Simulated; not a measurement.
**InS (GaSe type monolayer): band gap by G0W0 on PBE**

Aim: the quasiparticle gap of InS (GaSe type monolayer), starting from PBE.

Calculated with an electronic-structure code; PBE, then G0W0 on it, plane waves, PAW.

## (1) The structure

The cell holds 4 atoms: 2 In and 2 S. Its edges and angles: a = 3.875 Å, b = 3.875 Å, c = 33.600 Å, α = 90.0°, β = 90.0°, γ = 120.0°. Vacuum lies along c.

The structure was relaxed with PBE-D3(BJ). At the settings of the band run the largest force is still 0.07 eV/Å. The runs that relaxed it are not among those shown. The Coulomb interaction is cut off across the vacuum.

## (2) The PBE band structure

The cheap functional maps the bands first; the places of the edges decide which points the dearer methods must see.

This step: DFT, PBE, plane waves, PAW; PAW set soft_1.

Contents of input.yaml:

```yaml
crystal:
  lattice:
    - [3.8746893249, 0.0, 0.0]
    - [-1.9373446625, 3.3555793872, 0.0]
    - [0.0, 0.0, 33.6]
  atoms:
    - { symbol: In, position: [0.3333333333, 0.6666666667, 0.5416468943] }
    - { symbol: In, position: [0.3333333333, 0.6666666667, 0.4583531057] }
    - { symbol: S, position: [0.6666666667, 0.3333333333, 0.5771881512] }
    - { symbol: S, position: [0.6666666667, 0.3333333333, 0.4228118488] }
  periodic: [true, true, false]
kpoints:
  mp_grid: { grid: [6, 6, 1] }
  band_path:
    path:
      - [0, 0, 0]
      - [0.5, 0, 0]
      - [0.3333333333333, 0.3333333333333, 0]
      - [0, 0, 0]
    npoints: 10
hamiltonian:
  xc: pbe
  pseudopotentials: { kind: paw, paw: { folder: soft_1 } }
scf:
  occupations: { method: fermi_dirac, width: 0.02 }
  n_extra_bands: 5
output:
  eigenvalues: true
  forces: true
  stress: true
  write_density: true
  write_potential: true
  elf: true
  volumetric_format: npy
```

Run with:

```console
$ dft run input.yaml --threads 8 --pin off --max-ram 17510MiB --backend cpu --events-out ev --progress --plain --runs-dir out
```

Numbers of over 12 decimals in the logs are rounded to 6 here.

The log of the run:

```text
scf.n_extra_bands = 5 over 19 filled bands (N_el = 38.0): the run solves 24 bands
Engine: dft, x86_64-unknown-linux-gnu
Pseudopotentials: kind: paw
Pseudopotential: In, paw, valence charge 13, recommended cutoff 420 eV (normal), soft_1/In.paw
Pseudopotential: S, paw, valence charge 6, recommended cutoff 420 eV (normal), soft_1/S.paw
Functional definition: PBE
  parameter kappa = 0.804
  parameter beta = 0.066725
  exchange = pbe_x(kappa = kappa, mu = beta*pi^2/3)
  correlation = pbe_c(beta = beta)
Crystal: 4 atoms, lattice volume = 436.861 Å³
Basis set: ecut = 420 eV, 8657 PW (Γ), exchange–correlation on 54×54×450 points (8 copies of the dense FFT grid, shifted against one another)
Bands: 24, of which v1, the nominal top of the filled ones, is band 19 counted from 1 (18 counted from 0)
Symmetry: 12 space group operations
Space group: P-6m2 (ITA 187), of the structure as read, at distance tolerance 7.6e-5 Å
k-points: 7 of 36 (time reversal used)
Non-local potential: In, projectors of the file, l = 0: 2, l = 1: 2, l = 2: 2, l = 3: 1
Non-local potential: S, projectors of the file, l = 0: 2, l = 1: 2, l = 2: 1
PAW form: soft (Blöchl's): semilocal exchange-correlation on the pseudo side does not see the compensation charge
PAW one-centre angular grid: In, 590 points (default); XC on 64 Gauss nodes
PAW one-centre angular grid: S, 110 points (default); XC on 64 Gauss nodes
Initial density: superposition of atomic densities (neutral atoms: chi_scale 0, normalization atom)
Initial wavefunctions: pseudopotential atomic-orbital guess
Functional: x = pbe(κ = 0.804, μ = 0.219515), c = pbe(β = 0.066725)
SCF iter   1: F=—  HF=-13002.891366 eV  |F-HF|=—  |Δ(HF+E_count)|=         —  Δρ=1.90e-2  dr2=3.37e0  ethr=3.10e-3  ⟨swp⟩=17.7  Hψ=1475  notcnv=0
preconditioner: auto → Resta (q_TF=auto, 1.816 Å⁻¹)  ε∞=1.7  [insulator: Δε(μ)=2.037 eV  Ē_g=13.421 eV  σ=0.020 eV  W_gap=1.00  n_scr=18 (ndim 8)  ℏωp=11.0 eV  f_vac=0.729  D(μ)=0.00/eV (n_scr^D=0)  ε∞_Penn≈1.7  vacuum switching on, ρ_ref=1.3e-2 e/Å³]
SCF iter   2: F=—  HF=-13002.231944 eV  |F-HF|=—  |Δ(HF+E_count)|=   6.59e-1  Δρ=1.01e-2  dr2=1.08e0  ethr=3.10e-3  ⟨swp⟩=5.0  Hψ=503  notcnv=0  defer=7
SCF iter   3: F=—  HF=-13002.077144 eV  |F-HF|=—  |Δ(HF+E_count)|=   1.55e-1  Δρ=5.15e-3  dr2=1.36e-1  ethr=2.84e-3  ⟨swp⟩=4.4  Hψ=382  notcnv=0  defer=7
SCF iter   4: F=—  HF=-13002.065563 eV  |F-HF|=—  |Δ(HF+E_count)|=   1.16e-2  Δρ=1.99e-3  dr2=1.39e-2  ethr=3.57e-4  ⟨swp⟩=3.7  Hψ=379  notcnv=0  defer=7
SCF iter   5: F=—  HF=-13002.066367 eV  |F-HF|=—  |Δ(HF+E_count)|=   8.04e-4  Δρ=2.80e-4  dr2=3.56e-4  ethr=3.65e-5  ⟨swp⟩=2.9  Hψ=298  notcnv=0  defer=7
SCF iter   6: F=—  HF=-13002.066534 eV  |F-HF|=—  |Δ(HF+E_count)|=   1.67e-4  Δρ=5.66e-5  dr2=1.78e-5  ethr=9.38e-7  ⟨swp⟩=3.3  Hψ=414  notcnv=0  defer=7
SCF iter   7: F=—  HF=-13002.066534 eV  |F-HF|=—  |Δ(HF+E_count)|=   7.33e-8  Δρ=1.13e-5  dr2=1.20e-6  ethr=4.69e-8  ⟨swp⟩=3.1  Hψ=359  notcnv=0  defer=6
SCF iter   8: F=-13002.066535 eV  HF=-13002.066535 eV  |F-HF|=1.20e-8  |Δ(HF+E_count)|=   8.56e-7  Δρ=2.90e-6  dr2=4.24e-8  ethr=2.63e-10  ⟨swp⟩=23.0  Hψ=2213  notcnv=0
SCF 1 converged in 8 iterations: F = -13002.066535 eV  dr2 = 4.24e-8
  greatest PAW one-centre occupation: 0.982 electrons in one spin orbital (limit 2), on the In atom at site 1 (counted from 0), in its partial waves of l = 2
NSCF: frozen V_eff on 31 k-points
SCF converged after 8 iterations
Free energy (F): -13002.066535 eV
Harris-Foulkes:  -13002.066535 eV  (|F-HF|=1.20e-8)
Internal energy: -13002.066535 eV  (E = F + TS)
E sigma→0 (E₀):  -13002.066535 eV
Fermi energy:    -5.460655 eV
--- Per-component energies (eV) ---
  E_band       = -596.263138
  E_kinetic    = 646.663196
  E_local      = -64767.058623  (includes V_loc(G=0)·N_el)
  E_nonlocal   = 723.579212
  E_hartree    = 31858.875396
  E_xc         = -462.026374
  E_vxc        = -341.957651  (∫ρ·V_xc dr)
  E_paw        = -9636.849215  (= ΣΔE_a)
  E_vpaw       = -575.259564  (= ΣTr[D̂ρ^β])
  E_aug_tail   = 0.000293  (compensation charges beyond the density's cutoff)
  E_ewald      = 28634.749579
  E_smearing   = -0.000000  (= −TS)
  E_closure    = 0.000000  (closes the sum)
  Σ components = -13002.066535   (vs F -13002.066535, Δ=0.00e0)
--- Forces (eV/Å), atoms counted from 1 ---
  atom   1  In    -0.00000000    -0.00000000     0.06020422
  atom   2  In    -0.00000000    -0.00000000    -0.06020422
  atom   3  S      0.00000000     0.00000000     0.06728910
  atom   4  S      0.00000000     0.00000000    -0.06728910
  max |Σ_I F_I| component: 3.24e-17 eV/Å
--- 2D stress c σ (N/m, compression-positive) ---
        1.123916       0.000000       0.000000
        0.000000       1.123916       0.000000
        0.000000       0.000000       0.000000
  P = ½ c Tr σ = 1.1239 N/m
--- Band table (eV; the first three rows and the last of 7) ---
  k-point 0: bands = [... 15 lower, -7.1194, -7.0579, -7.0579, -6.4926, -4.5501, -3.1141, -0.7843, -0.7843, ... 1 higher]
  k-point 1: bands = [... 15 lower, -7.9813, -7.4052, -7.3134, -6.4074, -3.7010, -2.4524, -1.6392, -0.6910, ... 1 higher]
  k-point 2: bands = [... 15 lower, -8.1856, -7.9009, -7.7603, -6.6648, -3.6524, -3.4159, -1.6145, -1.1933, ... 1 higher]
  k-point 6: bands = [... 15 lower, -9.3508, -8.1884, -7.7792, -7.2946, -3.6757, -2.8666, -2.1400, -1.0937, ... 1 higher]
```

Run time: 2.2 s. Hardware: 8 threads of INTEL XEON PLATINUM 8581C at 2.10GHz (Emerald Rapids), shared host; peak memory 0.96 GiB.

This step gave:

- filled bands: 19
- gap: 1.854 eV
- valence top at: k = (0.100, 0.100, 0.000)
- conduction bottom at: Γ
- least direct gap: 1.942 eV
- cell height: 33.60 Å
- thickness between outer atoms: 5.187 Å
- ionisation potential (top face): 6.404 eV
- electron affinity (top face): 4.550 eV

The gap is indirect, with the least direct gap 0.09 eV higher.

The electronic bands at the labelled points (eV, zero at the top of the highest nominally filled band):

| point | band 16 | band 17 | band 18 | band 19 | band 20 | band 21 | band 22 | band 23 |
| --- | --- | --- | --- | --- | --- | --- | --- | --- |
| Γ | -0.72 | -0.65 | -0.65 | -0.09 | 1.85 | 3.29 | 5.62 | 5.62 |
| halfway | -1.83 | -1.26 | -1.14 | -0.05 | 3.01 | 3.30 | 5.17 | 5.20 |
| M | -1.72 | -1.61 | -1.56 | -0.82 | 2.43 | 2.76 | 4.47 | 4.94 |
| halfway | -2.35 | -1.97 | -1.45 | -0.80 | 2.77 | 3.24 | 4.70 | 5.06 |
| K | -2.95 | -1.78 | -1.38 | -0.89 | 2.73 | 3.54 | 4.26 | 5.31 |
| halfway | -1.77 | -1.75 | -1.56 | -0.09 | 3.29 | 3.60 | 4.85 | 5.57 |
| Γ | -0.72 | -0.65 | -0.65 | -0.09 | 1.85 | 3.29 | 5.62 | 5.62 |

Electrostatic potential energy in the ca plane at fractional y = 0.333, with atoms of S within 0.2 Å of it. With pseudopotentials it is smooth inside the atoms' cores, unlike the true potential.

Values in eV, 6 rows by 16 columns, each cell a mean:
```
  0   0   0   0   0   0  -4 -18  -7  -3  -3  -5 -17  -7   0   0
  0   0   0   0   0   0 -13 -40 -15  -2  -2  -8 -40 -21   0   0
  0   0   0   0   0   0 -10 -39 -12  -2  -2  -7 -38 -18   0   0
  0   0   0   0   0   0  -2  -9  -6  -4  -3  -6  -9  -3   0   0
  0   0   0   0   0   0  -1  -4 -10  -6  -5 -11  -5  -1   0   0
  0   0   0   0   0   0  -1  -4  -9  -6  -5  -9  -5  -1   0   0
```
Columns run along c (16.0 Å, from fractional 0.20 to 0.68 of the cell; values clipped at the 3rd and 97th percentile), rows up along a (3.9 Å). Atoms in or near the plane, at fractional coordinates: S at (0.58, 0.67), S at (0.42, 0.67).

Valence density in the ca plane at fractional y = 0.333, with atoms of S within 0.2 Å of it. It is the smooth field of the valence electrons, not physical close to the nuclei.

Ten even steps from '0' (0.0 e/Å³) to '9' (1.1 e/Å³), each cell a mean:
```
00000000000000000013443210000011244421000000
00000000000000000148996310000001489963000000
00000000000000000279578410000002595795100000
00000000000000000279478410000002695695100000
00000000000000000158996310000002489973100000
00000000000000000024553210000001245531000000
00000000000000000001122211000011222110000000
00000000000000000000011221100112211000000000
00000000000000000000011221100112210000000000
00000000000000000001112111000011221100000000
```
Columns run along c (16.0 Å, from fractional 0.20 to 0.68 of the cell), rows up along a (3.9 Å). Atoms in or near the plane, at fractional coordinates: S at (0.58, 0.67), S at (0.42, 0.67).

## (3) G0W0 on the 6×6×1 mesh

Now the one-shot GW correction: screening in the RPA, then the self-energy of the levels asked for. This step takes PAW set soft_1 files.

This step: G0W0 on PBE, plane waves, PAW; PAW set soft_1.

input.yaml, the sections that differ from step 2:

```yaml
kpoints:
  mp_grid: { grid: [6, 6, 1] }
scf:
  occupations: { method: fixed }
  convergence: { dr2_threshold: 1.0e-10 }
gw:
  n_empty_bands: 404
  ecut_chi: 55.0
  qp_bands: [v2, c2]
  qp_kpoints: band_edges
  screening: { model: contour_deformation }
# crystal, hamiltonian: as in step 2
# output: removed
```

The log of the run:

```text
[...]
Crystal: 4 atoms, lattice volume = 436.861 Å³
Basis set: ecut = 420 eV, 8657 PW (Γ)
Bands: 23, of which v1, the nominal top of the filled ones, is band 19 counted from 1 (18 counted from 0)
Symmetry: 12 space group operations
[...]
k-points: 7 of 36 (time reversal used)
[...]
SCF iter   1: F=—  HF=-13002.889013 eV  |F-HF|=—  |Δ(HF+E_count)|=         —  Δρ=1.88e-2  dr2=3.30e0  ethr=3.10e-3  ⟨swp⟩=7.3  Hψ=909  notcnv=0  defer=14
[...]
SCF iter  11: F=-13002.066605 eV  HF=-13002.066605 eV  |F-HF|=5.09e-11  |Δ(HF+E_count)|=  4.55e-11  Δρ=4.05e-8  dr2=1.34e-11  ethr=1.00e-12  ⟨swp⟩=15.0  Hψ=1007  notcnv=0
SCF 1 converged in 11 iterations: F = -13002.066605 eV  dr2 = 1.34e-11
[...]
NSCF: frozen V_eff on 7 k-points
G₀W₀ screening: q 1/7
[... further progress lines ...]
SCF converged after 11 iterations
Free energy (F): -13002.066605 eV
[...]
Internal energy: -13002.066605 eV  (E = F + TS)
E sigma→0 (E₀):  -13002.066605 eV
Fermi energy:    -6.407394 eV
[...]
--- Band table (eV; the first three rows and the last of 7) ---
  k-point 0: bands = [... 15 lower, -7.1193, -7.0579, -7.0579, -6.4925, -4.5500, -3.1141, -0.7844, -0.7844]
  k-point 1: bands = [... 15 lower, -7.9812, -7.4052, -7.3133, -6.4074, -3.7010, -2.4524, -1.6391, -0.6908]
  k-point 2: bands = [... 15 lower, -8.1856, -7.9009, -7.7603, -6.6648, -3.6524, -3.4159, -1.6144, -1.1932]
  k-point 6: bands = [... 15 lower, -9.3508, -8.1883, -7.7791, -7.2946, -3.6757, -2.8666, -2.1400, -1.0937]
--- G₀W₀: contour deformation, 6 samples at zero and on the imaginary axis and 2 off it, 36 q-points, 404 empty bands' worth ---
  eigenvalues of the whole cell's RPA ε∞ on this k-mesh (on a slab, of 1 + 4πα/V) = 1.1962, 2.3976, 2.3976; static W/v taken at q = 0 is 0.585674
  bands read: the sum over 423 bands ends inside a degenerate multiplet in 1 slot, whose members it reads at an even weight; the widest, k=0: bands 423 to 424 (counted from 1) at 1/2 each
  gw.qp_kpoints: band_edges: 7 of 7 stored k-points solved, in 1 pass; an edge of the gap read off the rows below is read off those points alone
    ik  band        ε_KS         Σx   Σc(E_QP)       V_xc       Z   E_QP_lin       E_QP  E_QP is
     0    18     -7.0579   -18.7064     2.1400   -16.0689  0.7386    -7.5610    -7.5553  root
     0    19     -6.4925   -15.9735     1.6108   -13.7637  0.7457    -7.0996    -7.0915  root
     0    20     -4.5500    -9.8813    -2.9033   -13.5242  0.7794    -3.8016    -3.8104  root
     0    21     -3.1141    -7.9305    -3.4870   -12.1540  0.7847    -2.3679    -2.3776  root
     1    18     -7.3133   -18.5136     2.2091   -15.7751  0.7361    -7.8495    -7.8427  root
     1    19     -6.4074   -16.1733     1.5938   -13.9896  0.7478    -7.0049    -6.9973  root
     1    20     -3.7010   -10.5234    -3.1073   -14.4953  0.7687    -2.8217    -2.8364  root
     1    21     -2.4524    -7.4734    -3.6264   -11.8409  0.7764    -1.6984    -1.7113  root
     2    18     -7.7603   -18.2354     2.3475   -15.3099  0.7308    -8.3473    -8.3382  root
     2    19     -6.6648   -16.1299     1.5638   -13.9560  0.7495    -7.2831    -7.2748  root
     2    20     -3.6524    -7.2503    -3.1800   -11.0013  0.7844    -3.0751    -3.0814  root
     2    21     -3.4159   -10.1679    -3.3467   -14.4419  0.7703    -2.4703    -2.4886  root
     3    18     -7.9604   -18.1206     2.4105   -15.1135  0.7283    -8.5669    -8.5568  root
     3    19     -7.2194   -15.3165     1.5350   -13.0989  0.7508    -7.9133    -7.9019  root
     3    20     -3.9708    -8.0227    -2.9452   -11.5128  0.7805    -3.4205    -3.4258  root
     3    21     -3.6490    -9.7726    -3.2968   -13.9676  0.7767    -2.7349    -2.7509  root
     4    18     -7.9594   -17.9433     2.3613   -14.9818  0.7275    -8.5699    -8.5595  root
     4    19     -6.4903   -16.3143     1.5773   -14.1471  0.7491    -7.0878    -7.0802  root
     4    20     -3.1179   -10.8445    -3.3960   -15.2211  0.7610    -2.1144    -2.1373  root
     4    21     -2.8004    -7.6675    -3.3663   -11.6866  0.7740    -2.1376    -2.1476  root
     5    18     -7.9070   -17.5468     2.6630   -14.2541  0.7071    -8.5507    -8.5366  root
     5    19     -7.0079   -15.7297     1.5360   -13.5429  0.7516    -7.6685    -7.6587  root
     5    20     -3.5176    -7.9373    -3.0347   -11.5317  0.7766    -2.9518    -2.9580  root
     5    21     -3.1222   -10.3572    -3.4215   -14.7577  0.7678    -2.1217    -2.1433  root
     6    18     -7.7791   -17.6217     2.6559   -14.3444  0.7091    -8.4152    -8.4006  root
     6    19     -7.2946   -15.1387     1.3714   -13.0699  0.7598    -8.0027    -7.9920  root
     6    20     -3.6757    -7.2372    -3.0067   -10.7410  0.7812    -3.1739    -3.1786  root
     6    21     -2.8666   -10.4528    -3.5359   -15.0048  0.7658    -1.8257    -1.8505  root
```

It took 68 s on 8 threads; peak memory 7.3 GiB.

Numbers from this step:

| Quantity | Value |
| --- | --- |
| bands summed | 423 |
| plane waves in the screening matrix | 419 |
| q-points in the mesh | 36 |
| G0W0 gap on the mesh | 3.187 eV |
| k of the valence top | 0, 0.1667, 0 |
| k of the conduction bottom | 0, 0, 0 |
| starting gap on the mesh | 1.857 eV |
| Z at the valence top | 0.7478 |
| Z at the conduction bottom | 0.7794 |
| least direct G0W0 gap on the computed points | 3.281 eV |

The gap on the mesh goes from 1.86 eV to 3.19 eV, a correction of +1.33 eV. Between the two edge states, bare exchange in place of the xc potential would open the gap by 5.83 eV, and correlation takes back 4.50 eV.

Limits: finite bands, cutoff and mesh; coarse mesh for a sheet; no spin-orbit coupling. v1 is the top filled band, c1 the lowest empty one. Levels before and after the correction, in eV, zero at the valence-band top of each column:

|  | conduction bottom | valence top |
| --- | --- | --- |
| Kohn-Sham | 1.86 | 0.00 |
| G0W0 | 3.19 | 0.00 |

|  | level | occupation | energy (eV) |
| --- | --- | --- | --- |
| Kohn-Sham | Γ v2 | 2 | -0.650 |
| Kohn-Sham | Γ v1 | 2 | -0.085 |
| Kohn-Sham | Γ c1 | 0 | 1.857 |
| Kohn-Sham | Γ c2 | 0 | 3.293 |
| Kohn-Sham | (0 0.167 0) v2 | 2 | -0.906 |
| Kohn-Sham | (0 0.167 0) v1 | 2 | 0.000 |
| Kohn-Sham | (0 0.167 0) c1 | 0 | 2.706 |
| Kohn-Sham | (0 0.167 0) c2 | 0 | 3.955 |
| G0W0 | Γ v2 | 2 | -0.558 |
| G0W0 | Γ v1 | 2 | -0.094 |
| G0W0 | Γ c1 | 0 | 3.187 |
| G0W0 | Γ c2 | 0 | 4.620 |
| G0W0 | (0 0.167 0) v2 | 2 | -0.845 |
| G0W0 | (0 0.167 0) v1 | 2 | 0.000 |
| G0W0 | (0 0.167 0) c1 | 0 | 4.161 |
| G0W0 | (0 0.167 0) c2 | 0 | 5.286 |

(Part 1 of 2 ends here.)

[Paths, hosts, dates, memory and timing lines, banners, echoed tables and standing remarks are left out of the program output.]

[Logs are printed without paths, hosts, clocks, repeated set-up lines and the standing remarks that a program may print on its own settings, such as how far it seeks lower states.]

[Runs of the session that timed out or met a known fault of the program may be left out.]

[Cells called generated may have been cut or substituted from an entry of the Crystallography Open Database or the Materials Project.]

[Hosts, paths, dates, database ids (printed as entryN), source tags and the programs' standing remarks are cut or masked in the printed files.]
